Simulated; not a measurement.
# Static equation of state of random alloy of the zinc-blende InAs-InSb line, x = 0.625 (64 atoms)

The cell holds 64 atoms: 32 In, 12 As and 20 Sb. Cell: a = 12.987 Å, b = 13.022 Å, c = 12.988 Å, α = 89.7°, β = 90.4°, γ = 89.7°. It derives from InAs and InSb. The starting structure: Zinc-blende InAs-InSb: 64 atoms, 20 of 32 As sites given to Sb at random, cell and internal coordinates interpolated linearly between the end members (Vegard's rule); not relaxed, displaced by a Gaussian of 0.02 Å. Lattice constants are starting values near those of PBE.

Calculated with an electronic-structure code: Kohn-Sham DFT, PBE, PAW (set soft_2), plane waves; cutoff 420 eV, Γ point, fermi-dirac smearing of 0.025 eV. Cell and atoms were relaxed first, to V0 = 34.318 Å³ an atom at a residual P0 = 0.000 GPa. The cell was then scaled evenly, and the atoms were relaxed at each volume.

| volume (Å³/atom) | pressure (GPa) |
| --- | --- |
| 30.886 | 5.337 |
| 32.259 | ? |
| 33.289 | 1.300 |
| 35.348 | -1.092 |
| 36.377 | -2.009 |

Task: Fit the third-order Birch–Murnaghan equation to the rows given and interpolate to the withheld row.

Worked fit:

Take the Eulerian strain f = ½[(V0/V)^(2/3) − 1] and the normalised pressure F = (P − P0) / [3f(1 + 2f)^(5/2)]. The third-order Birch–Murnaghan equation is then the line F = B0 + (3/2)B0(B′ − 4) f, so u = f and v = F.

```
      u = f  v = F (GPa)
  0.0363831      41.0228
  0.0102568      40.1726
-0.00975649      39.1965
 -0.0190505      38.7332
```

With n = 4: mean u = 0.00445823, mean v = 39.7813, Σ(u − ū)² = 0.0018075, Σ(u − ū)(v − v̄) = 0.074858. Slope b = 0.074858 / 0.0018075 = 41.414; intercept a = v̄ − b ū = 39.597.

So B0 = a = 39.6 GPa and B′ = 4 + 2b/(3a) = 4.70. At the withheld volume f = 0.02106, F = a + b f = 40.47 GPa, and P = P0 + 3f(1 + 2f)^(5/2) F.

Prediction at 32.259: 2.834 GPa. The run gave 2.831 GPa, so the fit is high by 0.0033 GPa (0.12 % of the value).

B′ = 4.7 lies in the range of 3 to 6 that is common for dense crystals. Among the rows given, the largest miss of the fit is at 30.886, by 0.010 GPa (0.14 % of the range of the table).

Limits: Static cells at zero temperature; the cell shape is held. The program notes that the SCF threshold of these relaxations is loose for the stress. Only the Γ point is sampled, in a cell whose shortest periodic width is 13 Å, which is coarse for a cell with partly filled levels.

Wall times in the study that this comes from, which may hold more runs than are used here (PBE, In8Sb5As3, 64 atoms, k-mesh 1×1×1, cutoff 420 eV), all on 4 threads of Arm Neoverse V2, shared host:

| run | runs | wall time |
| --- | --- | --- |
| SCF and DOS | 1 | 50 s |
| relaxation of atoms | 5 | 64 s to 1.8 min each |

[Logs are printed without paths, hosts, clocks, repeated set-up lines and the standing remarks that a program may print on its own settings, such as how far it seeks lower states.]

[Hosts, paths, dates, database ids (printed as entryN), source tags and the programs' standing remarks are cut or masked in the printed files.]
